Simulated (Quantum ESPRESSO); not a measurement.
# N K ELNES/XANES of Ca3GeN (Pm-3m) from DFT, part 2 of 3

Aim: the near-edge shape at the N K edge of Ca3GeN (Pm-3m), and what the core hole does to it.

Quantum ESPRESSO 7.5; X-ray absorption near-edge structure, plane-wave PAW LDA, one-electron final states by a Lanczos continued fraction.

So far. Step 2 (The field without a hole): The mesh shows no gap, so the system is treated as a metal and the core electron is put at the Fermi level (neutral cell). Step 3 (Spectrum without a core hole, N atom 5): Main maxima below 24 eV (height): 0.3 eV (0.43), 3.6 eV (1.22), 5.5 eV (1.42), 7.5 eV (2.06), 8.3 eV (1.79), 9.9 eV (2.30) and 16.7 eV (1.08). A K edge sees empty p states on the absorber.

## Step 6: The atom with a core hole

Level of this step: all-electron atom with a core hole and its PAW potential, LDA, scalar-relativistic (Quantum ESPRESSO).

The frozen core must hold the hole, so the absorber gets a data set of its own.

N.lda-n-kjpaw-1sch.ld1.in reads:

```
&input
   title='N', zed=7., rel=1, iswitch=3, dft='PZ',
   config='1s1 2s2 2p4'
/
&inputp
   file_pseudopw='N.lda-n-kjpaw-1sch.UPF', author='',
   lpaw=.true.,
   pseudotype=3,
   lloc=-1,
   rcloc=1.2,
   which_augfun='PSQ',
   rmatch_augfun_nc=.true.,
   nlcc=.true.,
   new_core_ps=.true.,
   rcore=0.7,
   tm=.true.,
   zval=6,
   lgipaw_reconstruction=.true., use_paw_as_gipaw=.true.
/
4
2S  1  0  2.00  0.00  1.00  1.30  0.0
2S  1  0  0.00  2.00  1.00  1.30  0.0
2P  2  1  4.00  0.00  0.90  1.35  0.0
2P  2  1  0.00  0.05  0.90  1.35  0.0
```

Command:

```sh
$ ld1.x < N.lda-n-kjpaw-1sch.ld1.in > N.lda-n-kjpaw-1sch.ld1.out
```

Log:

```text
     [... banner and references ...]
PAW data will be used for GIPAW calculation
     --------------------------- All-electron run ----------------------------

     N
     scalar relativistic calculation

     atomic number is  7.00
     dft =PZ   lsd =0 sic =0 latt =0  beta=0.20 tr2=1.0E-14
     Exchange-correlation= PZ
                           (   1   1   0   0   0   0   0)
     mesh =1085 r(mesh) =  99.89202 a.u. xmin = -7.00 dx = 0.01250
     1 Ry =  13.60569312 eV, c = 137.03599908

     n l     nl                  e(Ry)          e(Ha)          e(eV)
     1 0     1S 1( 1.00)       -31.8956       -15.9478      -433.9621
     2 0     2S 1( 2.00)        -1.5336        -0.7668       -20.8657
     2 1     2P 1( 4.00)        -0.7138        -0.3569        -9.7113

     final scf error:  8.4E-15 reached in  29 iterations

     Etot =     -78.736597 Ry,     -39.368299 Ha,   -1071.265979 eV

     Ekin =      78.255213 Ry,      39.127607 Ha,    1064.716416 eV
     Encl =    -191.187980 Ry,     -95.593990 Ha,   -2601.244983 eV
     Eh   =      44.001144 Ry,      22.000572 Ha,     598.666061 eV
     Exc  =      -9.804974 Ry,      -4.902487 Ha,    -133.403472 eV

     normalization and overlap integrals

     s(1S/1S) =  1.000000  <r> =   0.2216  <r2> =    0.0661  r(max) =   0.1447
     s(1S/2S) = -0.000183
     s(2S/2S) =  1.000000  <r> =   1.2273  <r2> =    1.8348  r(max) =   0.9315
     s(2P/2P) =  1.000000  <r> =   1.2535  <r2> =    2.0803  r(max) =   0.8119

     ------------------------ End of All-electron run ------------------------

     --------------------- Generating PAW atomic setup --------------------

      Generating local potential from pseudized AE potential:
      Matching radius rcloc =   1.2000

[...]
(   1   1   0   0   0   0   0)
     mesh =1085 r(mesh) =  99.89202 a.u. xmin = -7.00 dx = 0.01250
     1 Ry =  13.60569312 eV, c = 137.03599908

     n l     nl                  e(Ry)          e(Ha)          e(eV)
[...]
final scf error:  8.4E-15 reached in  29 iterations

     Etot =     -78.736597 Ry,     -39.368299 Ha,   -1071.265979 eV

     Ekin =      78.255213 Ry,      39.127607 Ha,    1064.716416 eV
     Encl =    -191.187980 Ry,     -95.593990 Ha,   -2601.244983 eV
     Eh   =      44.001144 Ry,      22.000572 Ha,     598.666061 eV
     Exc  =      -9.804974 Ry,      -4.902487 Ha,    -133.403472 eV

     normalization and overlap integrals

     s(1S/1S) =  1.000000  <r> =   0.2216  <r2> =    0.0661  r(max) =   0.1447
     s(1S/2S) = -0.000183
     s(2S/2S) =  1.000000  <r> =   1.2273  <r2> =    1.8348  r(max) =   0.9315
     s(2P/2P) =  1.000000  <r> =   1.2535  <r2> =    2.0803  r(max) =   0.8119

     ------------------------ End of All-electron run ------------------------

     ---------------------- Testing the pseudopotential ----------------------

     N
     scalar relativistic calculation

     atomic number is  7.00   valence charge is  6.00
     dft = SLA  PZ   NOGX NOGC   lsd =0 sic =0 latt =0  beta=0.20 tr2=1.0E-14
     mesh =1085 r(mesh) =  99.89202 xmin = -7.00 dx = 0.01250

     n l     nl             e AE (Ry)        e PS (Ry)    De AE-PS (Ry)
     1 0     2S   1( 2.00)       -1.53360       -1.53361        0.00001
     2 1     2P   1( 4.00)       -0.71377       -0.71377        0.00001

     eps = 2.1E-17  iter =  4

     Etot =     -78.736597 Ry,     -39.368299 Ha,   -1071.265979 eV
     Etotps =   -33.992339 Ry,     -16.996170 Ha,    -462.489336 eV

     Ekin =      31.584090 Ry,      15.792045 Ha,     429.723436 eV
     Encl =     -82.557208 Ry,     -41.278604 Ha,   -1123.248041 eV
     Ehrt =      26.785749 Ry,      13.392875 Ha,     364.438688 eV
     Ecxc =      -9.804970 Ry,      -4.902485 Ha,    -133.403420 eV
     (Ecc =      -0.141364 Ry,      -0.070682 Ha,      -1.923351 eV)

     ---------------------- End of pseudopotential test ----------------------
```

The job ended after 0.71 s (1 MPI rank of AMD EPYC 9R45, shared host; peak memory 0.12 GiB).

Removing the core electron and adding it to the valence shell costs the free atom 399.6 eV.

## Step 7: Supercell with XCH, N atom 5

The holes are 6.7 Å apart. The excited electron is kept in the cell, where it fills the lowest empty states and screens the hole.

scf.in reads:

```
&control
   calculation='scf', prefix='x', pseudo_dir='../pp', outdir='tmp', tprnfor=.true.
/
&system
   ibrav=0, nat=10, ntyp=4, nbnd=49
   ecutwfc=46, ecutrho=370
   occupations='smearing', smearing='mv', degauss=0.015
/
&electrons
   conv_thr=1.0e-07, electron_maxstep=120
   mixing_beta=0.5
/
ATOMIC_SPECIES
Ge 1.0 Ge.lda-n-kjpaw.UPF
Ca 1.0 Ca.lda-spn-kjpaw.UPF
N0 1.0 N.lda-n-kjpaw-1sch.UPF
N 1.0 N.lda-n-kjpaw.UPF
CELL_PARAMETERS angstrom
  4.75730000 0.00000000 4.75730000
  0.00000000 4.75730000 4.75730000
  0.00000000 -4.75730000 4.75730000
ATOMIC_POSITIONS crystal
Ge   0.00000000 0.00000000 0.00000000
Ge   0.00000000 0.50000000 0.50000000
Ca   0.50000000 0.00000000 0.50000000
Ca   0.50000000 0.50000000 0.00000000
Ca   0.50000000 0.00000000 0.00000000
Ca   0.50000000 0.50000000 0.50000000
Ca   0.00000000 0.50000000 0.00000000
Ca   0.00000000 0.00000000 0.50000000
N0   0.50000000 0.25000000 0.75000000
N    0.50000000 0.75000000 0.25000000
K_POINTS automatic
5 5 5 0 0 0
```

Command:

```sh
$ OMP_NUM_THREADS=1 mpirun --oversubscribe --bind-to none -np 4 pw.x -nk 4 -in scf.in > scf.out
```

Log:

```text
     [... banner and references ...]
[banner, memory and clock lines left out]
using ibrav=0 with symmetry is DISCOURAGED, use correct ibrav instead

     G-vector sticks info

     bravais-lattice index     =            0
     lattice parameter (alat)  =      12.7138  a.u.
     unit-cell volume          =    1453.1425 (a.u.)^3
     number of atoms/cell      =           10
     number of atomic types    =            4
     number of electrons       =        79.00
     number of Kohn-Sham states=           49
     kinetic-energy cutoff     =      46.0000  Ry
     charge density cutoff     =     370.0000  Ry
     scf convergence threshold =      1.0E-07
     mixing beta               =       0.5000
     number of iterations used =            8  plain     mixing
     Exchange-correlation= SLA  PZ   NOGX NOGC
                           (   1   1   0   0   0   0   0)

     celldm(1)=  12.713772  celldm(2)=   0.000000  celldm(3)=   0.000000
     celldm(4)=   0.000000  celldm(5)=   0.000000  celldm(6)=   0.000000

     crystal axes: (cart. coord. in units of alat)
               a(1) = (   0.707107   0.000000   0.707107 )
               a(2) = (   0.000000   0.707107   0.707107 )
               a(3) = (   0.000000  -0.707107   0.707107 )

     reciprocal axes: (cart. coord. in units 2 pi/alat)
               b(1) = (  1.414214  0.000000 -0.000000 )
               b(2) = ( -0.707107  0.707107  0.707107 )
               b(3) = ( -0.707107 -0.707107  0.707107 )

     PseudoPot. #1 for Ge:     Pseudo is Projector augmented-wave + core cor, Zval =  4.0

     PseudoPot. #2 for Ca:     Pseudo is Projector augmented-wave + core cor, Zval = 10.0

[...]
Davidson diagonalization with overlap
     ethr =  3.91E-10,  avg # of iterations =  6.1

     End of self-consistent calculation

          k = 0.0000 0.0000 0.0000 (  7727 PWs)   bands (ev):

   -32.6394 -32.5661 -32.5661 -32.5661 -32.5315 -32.5315 -14.5134 -14.1283
   -14.1283 -14.1283 -14.1072 -14.1072 -14.1072 -13.8691 -13.8691 -13.8691
   -13.7292 -13.7292 -13.7292 -13.6649 -13.6649 -13.6649 -13.6054 -13.6054
    -7.5169  -4.1901  -0.2658   0.3715   2.7651   2.7651   2.7651   5.6046
     5.6046   5.6046   6.4428   6.4428   6.4428   7.9707   7.9707   7.9707
     8.0337   8.0337   8.8533   8.8533   8.8534   9.3422   9.4470   9.4470
     9.4470

     [... bands of 9 further k-points ...]

     the Fermi energy is     7.1300 ev

!    total energy              =   -1160.29674703 Ry
     total all-electron energy =    -16718.511835 Ry
     estimated scf accuracy    <       0.00000009 Ry
     smearing contrib. (-TS)   =       0.00234027 Ry
     internal energy E=F+TS    =   -1160.29908729 Ry

     The total energy is F=E-TS. E is the sum of the following terms:
     one-electron contribution =    -207.17606753 Ry
     hartree contribution      =     132.56702521 Ry
     xc contribution           =     -98.27673926 Ry
     ewald contribution        =    -342.40558055 Ry
     one-center paw contrib.   =    -645.00772517 Ry

     convergence has been achieved in  17 iterations

     Forces acting on atoms (cartesian axes, Ry/au):

     atom    1 type  1   force =    -0.00000000   -0.00000000    0.00000000
     atom    2 type  1   force =     0.00000000    0.00000000   -0.00000000
     atom    3 type  2   force =    -0.00000000    0.00000000   -0.01349365
[...]
atom    9 type  3   force =     0.00000000    0.00000000   -0.00000000
     atom   10 type  4   force =     0.00000000    0.00000000    0.00000000

     Total force =     0.033053     Total SCF correction =     0.000621

     XML data file, charge density, pseudopotentials, collected wavefunctions
```

It took 26 s on 4 MPI ranks; peak memory 0.33 GiB; 1.7 min of CPU time.

Energy with the hole: -227466.941 eV, cores included.

## Step 8: Spectrum with XCH, N atom 5

The Lanczos recursion gives the spectrum without computing empty bands; each polarisation needs a run of its own on the full k mesh. xe0 is set between filled and empty states, and states below it are cut, here at the Fermi level, which holds the excited electron. The file of filecore holds the core orbital, taken from the hole-free data set.

xspectra.in reads:

```
&input_xspectra
   calculation='xanes_dipole', edge='K'
   prefix='x', outdir='tmp', xiabs=3, xe0=7.13
   xonly_plot=.false., x_save_file='xanes.sav'
   xniter=3000, xcheck_conv=20, xerror=0.005
   xcoordcrys=.false., xepsilon(1)=1, xepsilon(2)=0, xepsilon(3)=0
/
&plot
   xnepoint=413, xemin=-10, xemax=45, terminator=.true., cut_occ_states=.true.
   xgamma=0.4
/
&pseudos
   filecore='../N.wfc'
/
&cut_occ
   cut_desmooth=0.1, cut_stepl=0.05, cut_stepu=0.05, cut_ierror=1e-5
/
6 6 6 0 0 0
```

Command:

```sh
$ OMP_NUM_THREADS=1 mpirun --oversubscribe --bind-to none -np 4 xspectra.x -nk 4 -in xspectra.in > xspectra.out
```

Log:

```text
     [... banner and references ...]
Reading input_file

     calculation: xanes_dipole

     xepsilon  [cartesian coordinates]:   1.000000   0.000000   0.000000

     xonly_plot: FALSE
        => complete calculation: Lanczos + spectrum plot

     filecore (core-wavefunction file): ../N.wfc

     main plot parameters:
        cut_occ_states: TRUE
        gamma_mode:  constant
        -> using xgamma [eV]:  0.40
        xemin [eV]: -10.00
        xemax [eV]:  45.00
        xnepoint:  413
        xe0 [eV]:   7.130000 (energy zero read in input file)

     WARNING: variable ef_r is obsolete

                      Reading SCF save directory: x.save

     tmp/x.save/

     Exchange-correlation= PZ
                           (   1   1   0   0   0   0   0)

     G-vector sticks info

                           Getting the Fermi energy

     From SCF save directory:
        ehomo [eV]:    7.3038 (highest occupied level)
        elumo [eV]:    7.5105 (lowest occupied level)
        ef    [eV]:    7.3038

     -> ef (in eV) will be written in x_save_file

                           Energy zero of the spectrum

     -> ef will NOT be used as energy zero of the spectrum
       (because xe0 read in input file)

     G-vector sticks info

     bravais-lattice index     =            0
     lattice parameter (alat)  =      12.7138  a.u.
     unit-cell volume          =    1453.1425 (a.u.)^3
     number of atoms/cell      =           10
     number of atomic types    =            4
     number of electrons       =        79.00
     number of Kohn-Sham states=           49
     kinetic-energy cutoff     =      46.0000  Ry
     charge density cutoff     =     370.0000  Ry
     Exchange-correlation= PZ
                           (   1   1   0   0   0   0   0)

     celldm(1)=  12.713772  celldm(2)=   0.000000  celldm(3)=   0.000000
     celldm(4)=   0.000000  celldm(5)=   0.000000  celldm(6)=   0.000000

     crystal axes: (cart. coord. in units of alat)
               a(1) = (   0.707107   0.000000   0.707107 )
               a(2) = (   0.000000   0.707107   0.707107 )
               a(3) = (   0.000000  -0.707107   0.707107 )

     reciprocal axes: (cart. coord. in units 2 pi/alat)
               b(1) = (  1.414214  0.000000 -0.000000 )
               b(2) = ( -0.707107  0.707107  0.707107 )
               b(3) = ( -0.707107 -0.707107  0.707107 )

     PseudoPot. #1 for Ge:     Pseudo is Projector augmented-wave + core cor, Zval =  4.0

     PseudoPot. #2 for Ca:     Pseudo is Projector augmented-wave + core cor, Zval = 10.0

     ../pp/N.lda-n-kjpaw-1sch.UPF
     Pseudo is Projector augmented-wave + core cor, Zval =  6.0
     Shape of augmentation charge: PSQ
     Using radial grid of 1085 points,  4 beta functions with:
                l(1) =   0
                l(2) =   0
                l(3) =   1
                l(4) =   1
     Q(r) pseudized with 0 coefficients

     ../pp/N.lda-n-kjpaw.UPF
     Pseudo is Projector augmented-wave + core cor, Zval =  5.0
     Shape of augmentation charge: PSQ
     Using radial grid of 1085 points,  4 beta functions with:
                l(1) =   0
                l(2) =   0
                l(3) =   1
                l(4) =   1
     Q(r) pseudized with 0 coefficients

     atomic species   valence    mass     pseudopotential
     Ge                4.00     1.00000     Ge( 1.00)
     Ca               10.00     1.00000     Ca( 1.00)
     N0                6.00     1.00000     N ( 1.00)
     N                 5.00     1.00000     N ( 1.00)

     48 Sym. Ops., with inversion, found

   Cartesian axes

     site n.     atom                  positions (alat units)
         1        Ge     tau(   1) = (   0.0000000   0.0000000   0.0000000  )
         2        Ge     tau(   2) = (   0.0000000   0.0000000   0.7071068  )
         3        Ca     tau(   3) = (   0.3535534  -0.3535534   0.7071068  )
         4        Ca     tau(   4) = (   0.3535534   0.3535534   0.7071068  )
         5        Ca     tau(   5) = (   0.3535534   0.0000000   0.3535534  )
         6        Ca     tau(   6) = (   0.3535534   0.0000000   1.0606602  )
         7        Ca     tau(   7) = (   0.0000000   0.3535534   0.3535534  )
         8        Ca     tau(   8) = (   0.0000000  -0.3535534   0.3535534  )
         9        N0     tau(   9) = (   0.3535534  -0.3535534   1.0606602  )
        10        N      tau(  10) = (   0.3535534   0.3535534   1.0606602  )

     number of k points=   216  Marzari-Vanderbilt smearing, width (Ry)=  0.0150

     Number of k-points >= 100: set verbosity='high' to print them.

     Dense  grid:   174519 G-vectors     FFT dimensions: (  80,  80,  80)

     Smooth grid:    61239 G-vectors     FFT dimensions: (  60,  60,  60)

     The potential is recalculated from file :
     tmp/x.save/charge-density

     Starting wfcs are   64 atomic wfcs
     Checking if some PAW data can be deallocated...

               Reading core wavefunction file for the absorbing atom

     ../N.wfc successfully read

                              Attributing the PAW radii
                     for the absorbing atom [units: Bohr radius]

        PAW proj 1: r_paw(l= 0)= 1.95  (1.5*r_cut)
        PAW proj 2: r_paw(l= 0)= 1.95  (1.5*r_cut)
        PAW proj 3: r_paw(l= 1)= 2.03  (1.5*r_cut)
        PAW proj 4: r_paw(l= 1)= 2.03  (1.5*r_cut)

        NB: The calculation will not necessary use all these r_paw values.
            - For a edge in the electric-dipole approximation,
              only the r_paw(l=1) values are used.
            - For a K edge in the electric-quadrupole approximation,
              only the r_paw(l=2) values are used.

            - For a L2 or L3 edge in the electric-quadrupole approximation,

              all projectors (s, p and d) are used.

                          Starting XANES calculation
                     in the electric dipole approximation

     Method of calculation based on the Lanczos recursion algorithm
        - STEP 1: Construction of a kpoint-dependent Lanczos basis,
          in which the Hamiltonian is tridiagonal (each 'iter'
          corresponds to the calculation of one more Lanczos vector)
        - STEP 2: Calculation of the cross-section as a continued fraction
          averaged over the k-points.

     ... Begin STEP 1 ...

        Radial transition matrix element(s) used in the calculation of the
        initial vector of the Lanczos basis (|tilde{phi}_abs> normalized)
        | For PAW proj. (l=1) #1: radial matrix element =   0.185967535
        | For PAW proj. (l=1) #2: radial matrix element =   0.225510362

NB: the    54 k-point are not all listed below because npool=  4
        |-------------------------------------------------------------
        ! k-point #     1:  ( 0.0000,  0.0000,  0.0000),  0.0093,   1
        |-------------------------------------------------------------
 okvan= T
        |   Norm of the initial Lanczos vector: 0.14955476E+00
        |   Estimated error at iter     20:   1.00686576
        |   Estimated error at iter     40:   0.67313917
        |   Estimated error at iter     60:   0.26335568
        |   Estimated error at iter     80:   0.26075944
        |   Estimated error at iter    100:   0.07082061
[...]
!   => CONVERGED at iter    180 with error=  0.00406733
        |-------------------------------------------------------------
        ! k-point #     2:  (-0.1179, -0.1179,  0.1179),  0.0093,   1
        |-------------------------------------------------------------
 okvan= T
        |   Norm of the initial Lanczos vector: 0.14955476E+00
[...]
!   => CONVERGED at iter    420 with error=  0.00385184
        |-------------------------------------------------------------
     [... 51 further k-points ...]
        ! k-point #    54:  (-0.5893, -0.3536,  0.8250),  0.0093,   1
        |-------------------------------------------------------------
 okvan= T
        |   Norm of the initial Lanczos vector: 0.14955473E+00
[...]
|   Estimated error at iter    380:   0.01679165
        |   Estimated error at iter    400:   0.00819912
        |   Estimated error at iter    420:   0.01175209
        !   => CONVERGED at iter    440 with error=  0.00430409

     Results of STEP 1 successfully written in x_save_file
     x_save_file name:
     ->  xanes.sav
     x_save_file version:  2

     ... End STEP 1 ...

     ... Begin STEP 2 ...

     The spectrum is calculated using the following parameters:
        xe0 [eV]:    7.1300
        the occupied states are elimintate from the spectrum
        xemin [eV]: -10.00
        xemax [eV]:  45.00
        xnepoint:  413
        constant broadening parameter [eV]:    0.400
        Core level energy [eV]:  -409.9
         (from electron binding energy of neutral atoms in X-ray data booklet)

     Cross-section successfully written in xanes.dat

     ... End STEP 2 ...

                                END JOB XSpectra
```

Elapsed: 72 s, on 4 MPI ranks; peak memory 0.26 GiB.

The N K spectrum, N atom 5, excited-electron core hole (neutral cell) (energy from the energy zero of the input (xe0, at the border of filled and empty states); intensity scaled to a mean of 1 over the first 20 eV; the points at xe0, where the cut of filled states can leave a spike, are interpolated):

| E (eV) | intensity |
| --- | --- |
| -2.0 | 0.04 |
| -1.5 | 0.05 |
| -1.0 | 0.06 |
| -0.5 | 0.08 |
| 0.0 | 0.13 |
| 0.5 | 0.16 |
| 1.0 | 0.18 |
| 1.5 | 0.27 |
| 2.0 | 0.55 |
| 2.5 | 1.15 |
| 3.0 | 1.45 |
| 3.5 | 1.26 |
| 4.0 | 1.16 |
| 4.5 | 1.49 |
| 5.0 | 1.38 |
| 5.5 | 1.27 |
| 6.0 | 1.83 |
| 6.5 | 2.13 |
| 7.0 | 1.95 |
| 7.5 | 1.85 |
| 8.0 | 1.60 |
| 8.5 | 1.70 |
| 9.0 | 1.85 |
| 9.5 | 1.68 |
| 10.0 | 1.04 |
| 10.5 | 0.58 |
| 11.0 | 0.54 |
| 11.5 | 0.61 |
| 12.0 | 0.56 |
| 12.5 | 0.56 |
| 13.0 | 0.65 |
| 13.5 | 0.74 |
| 14.0 | 0.69 |
| 14.5 | 0.61 |
| 15.0 | 0.73 |
| 15.5 | 0.84 |
| 16.0 | 1.08 |
| 16.5 | 1.00 |
| 17.0 | 0.91 |
| 17.5 | 0.86 |
| 18.0 | 0.71 |
| 18.5 | 0.64 |
| 19.0 | 0.63 |
| 19.5 | 0.73 |
| 20.0 | 0.82 |
| 20.5 | 0.71 |
| 21.0 | 0.61 |
| 21.5 | 0.65 |
| 22.0 | 0.88 |
| 22.5 | 1.05 |
| 23.0 | 1.00 |
| 23.5 | 0.79 |
| 24.0 | 0.68 |
| 24.5 | 0.80 |
| 25.0 | 0.92 |
| 25.5 | 1.10 |
| 26.0 | 1.13 |
| 26.5 | 0.92 |
| 27.0 | 0.79 |
| 27.5 | 0.73 |
| 28.0 | 0.74 |
| 28.5 | 0.77 |
| 29.0 | 0.84 |
| 29.5 | 0.89 |
| 30.0 | 0.85 |
| 30.5 | 0.74 |
| 31.0 | 0.72 |
| 31.5 | 0.72 |
| 32.0 | 0.72 |

Main maxima below 24 eV (height): 3.1 eV (1.45), 4.7 eV (1.52), 6.4 eV (2.16), 8.8 eV (1.89), 16.2 eV (1.10) and 22.6 eV (1.05). 

The total-energy difference is 398.03 eV. One term is added: -7.76 eV, since the hole is spin-paired here and a spin-polarised one costs that much less in the free atom (computed apart). The photon energy is then 390.27 eV. The functional leaves an error in such absolute values: in the free atom LDA prices this hole 3.5 eV below PBE (computed apart), and PBE is itself good to a few eV.

(Part 2 of 3 ends here.)

[Banner, clock and machine lines of the logs are left out without a mark of their own.]

[Logs are printed without paths, hosts, clocks, repeated set-up lines and the standing remarks that a program may print on its own settings, such as how far it seeks lower states.]

[Hosts, paths, dates, database ids (printed as entryN), source tags and the programs' standing remarks are cut or masked in the printed files.]

[Lists of maxima count a maximum above −3 eV only where it reaches 4 % of the highest in the window and stands out from its surroundings by 2 % of it (1.5 % where it reaches 55 %); shoulders and weaker maxima are passed over, and of the rest the first, up to two pre-edge ones and the few strongest are named.]
